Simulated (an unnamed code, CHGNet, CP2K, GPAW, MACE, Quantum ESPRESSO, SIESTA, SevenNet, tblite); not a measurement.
## Random packing of Ge16S84 (at. %) (83 atoms): runs against a plane-wave reference

Density of this cell: 2.44 g/cm³. The cell holds 83 atoms: 13 Ge and 70 S. Cell: a = 12.944 Å, b = 12.944 Å, c = 12.944 Å, α = 90.0°, β = 90.0°, γ = 90.0°. 83 atoms (13 Ge, 70 S) packed at random in a cube at 2.44 g/cm³ and pushed apart as soft spheres; a start for melting by ab initio MD, not an equilibrated structure. Then every atom was moved at random, 0.03 Å r.m.s. a Cartesian component.

Geometry: as built.

The reference, a calculation:

- method: Kohn-Sham DFT, PBE, SSSP efficiency 1.3.0 pseudopotentials, plane waves (Quantum ESPRESSO 7.5); sssp-pbe-1.3.0-efficiency, cutoffs 45/360 Ry, Γ point
- r.m.s. force component: 0.8105 eV/Å
- longest force: 3.02 eV/Å
- pressure: -6.826 GPa
- time: 17 min on 4 MPI ranks of Intel Xeon Platinum 8259CL at 2.50GHz (Skylake/Cascade Lake), shared host
- CPU time: 67 min

Runs, in no order:
A. GPAW PBE, LCAO szp(dzp), h 0.2 Å: Kohn-Sham DFT, PBE, PAW, atomic orbitals (szp(dzp))
B. GPAW PBE, LCAO dzp, h 0.28 Å: Kohn-Sham DFT, PBE, PAW, atomic orbitals (dzp)
C. CHGNet r2SCAN potential: machine-learned interatomic potential CHGNet r2SCAN, trained on r2SCAN plane-wave data
D. SIESTA PBE, DZP, shift 0.01 Ry, mesh 300 Ry: Kohn-Sham DFT, PBE, PseudoDojo 0.4.1 norm-conserving pseudopotentials (converted to PSML), numerical atomic orbitals (DZP), diagonalisation

**Question.** Rank the runs by how far their forces lie from the reference's, least first.

B, D, A, C.

```
                                           run  Δ force, r.m.s. (meV/Å)  share of r.m.s. force (%)
               B. GPAW PBE, LCAO dzp, h 0.28 Å                      127                       15.6
D. SIESTA PBE, DZP, shift 0.01 Ry, mesh 300 Ry                      181                       22.3
           A. GPAW PBE, LCAO szp(dzp), h 0.2 Å                      294                       36.2
                    C. CHGNet r2SCAN potential                      565                       69.7
```

Machine-learned potentials mimic data converged in k, so the reference's own k-point error enters their differences. The electronic-structure runs sample only Γ, in a cell whose shortest periodic width is 13 Å, which is coarse for a cell with partly filled levels.

[Logs are printed without paths, hosts, clocks, repeated set-up lines and the standing remarks that a program may print on its own settings, such as how far it seeks lower states.]

[Hosts, paths, dates, database ids (printed as entryN), source tags and the programs' standing remarks are cut or masked in the printed files.]
